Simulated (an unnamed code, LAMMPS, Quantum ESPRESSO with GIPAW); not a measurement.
# Separating shift and quadrupolar coupling in 11B MQMAS of a model amorphous boron-doped silica

The model is an amorphous boron-doped silica of 49 atoms, Si13B4O32, relaxed by DFT; shifts by GIPAW (PBE, against BF3·OEt2), field gradients by PAW. The triple-quantum MAS spectrum is simulated at 9.4 T (128.4 MHz, spin 3/2), sheared, with both axes in ppm so that δ_F1 = δ_iso − (10/17) δ_QIS and the centre of gravity δ_F2 = δ_iso + δ_QIS.

```
ridge  atoms  δ_F1 (ppm)  δ_F2 (ppm)
    1      1       20.48        5.29
    2      1       20.25        3.60
    3      1       15.18        1.44
    4      1       14.85        1.08
```

**Question.** Find δ_iso and P_Q for each ridge.

δ_iso = (17 δ_F1 + 10 δ_F2) / 27 and δ_QIS = (17/27)(δ_F2 − δ_F1) = −25000 (P_Q/ν0)² ppm, with P_Q = |C_Q| (1 + η²/3)^½.

| ridge | δ_iso (ppm) | P_Q (MHz) | surroundings in the model | mean bond (Å) | bridge angle (°) |
| --- | --- | --- | --- | --- | --- |
| 1 | 14.9 | 2.51 | B[3] | 1.371 | 126 |
| 2 | 14.1 | 2.63 | B[3] | 1.376 | 131 |
| 3 | 10.1 | 2.39 | B[3] | 1.373 | 143 |
| 4 | 9.8 | 2.39 | B[3] | 1.375 | 145 |

The last columns come from the model and can't be read from the spectrum alone. The shares of structural units belong to this one small cell, cooled at 20 K/ps, and are not those of a real glass; strain and the lack of motion tend to raise C_Q of tetrahedral and modifier sites. The response used a single k-point, (¼, ¼, ¼). In tests on three oxide cells of about 25 atoms that left errors of 1 to 3.5 ppm on Si and Al, under 1 ppm on B, Li and H and 5 to 12 ppm on O (r.m.s., against a shifted 2×2×2 mesh); other nuclei were not tested. Spans missed by up to 10 ppm on Si and Al and by tens of ppm on O, so none are given for anions. The reference line of 11B has a scatter of 0.19 ppm.

Wall times in the study that this comes from, which may hold more runs than are used here (PBE, Si13B4O32, 49 atoms), on shared hosts:

| program | run | k-mesh | cutoff | hardware | wall time |
| --- | --- | --- | --- | --- | --- |
| unnamed code | SCF and fields at the nuclei | 2×2×2 | 420 eV | 4 threads of Arm Neoverse V1 | 43 s |

Each time is that of one step. Some steps read the files of earlier runs, which need not all be listed here.

[Logs are printed without paths, hosts, clocks, repeated set-up lines and the standing remarks that a program may print on its own settings, such as how far it seeks lower states.]

[Hosts, paths, dates, database ids (printed as entryN), source tags and the programs' standing remarks are cut or masked in the printed files.]

[Where a shifted k mesh is named, it is that of the shielding runs; field gradients and relaxations by the unnamed code can have run on the unshifted mesh.]

[This study's Quantum ESPRESSO runs used a patched development version (8.0dev).]
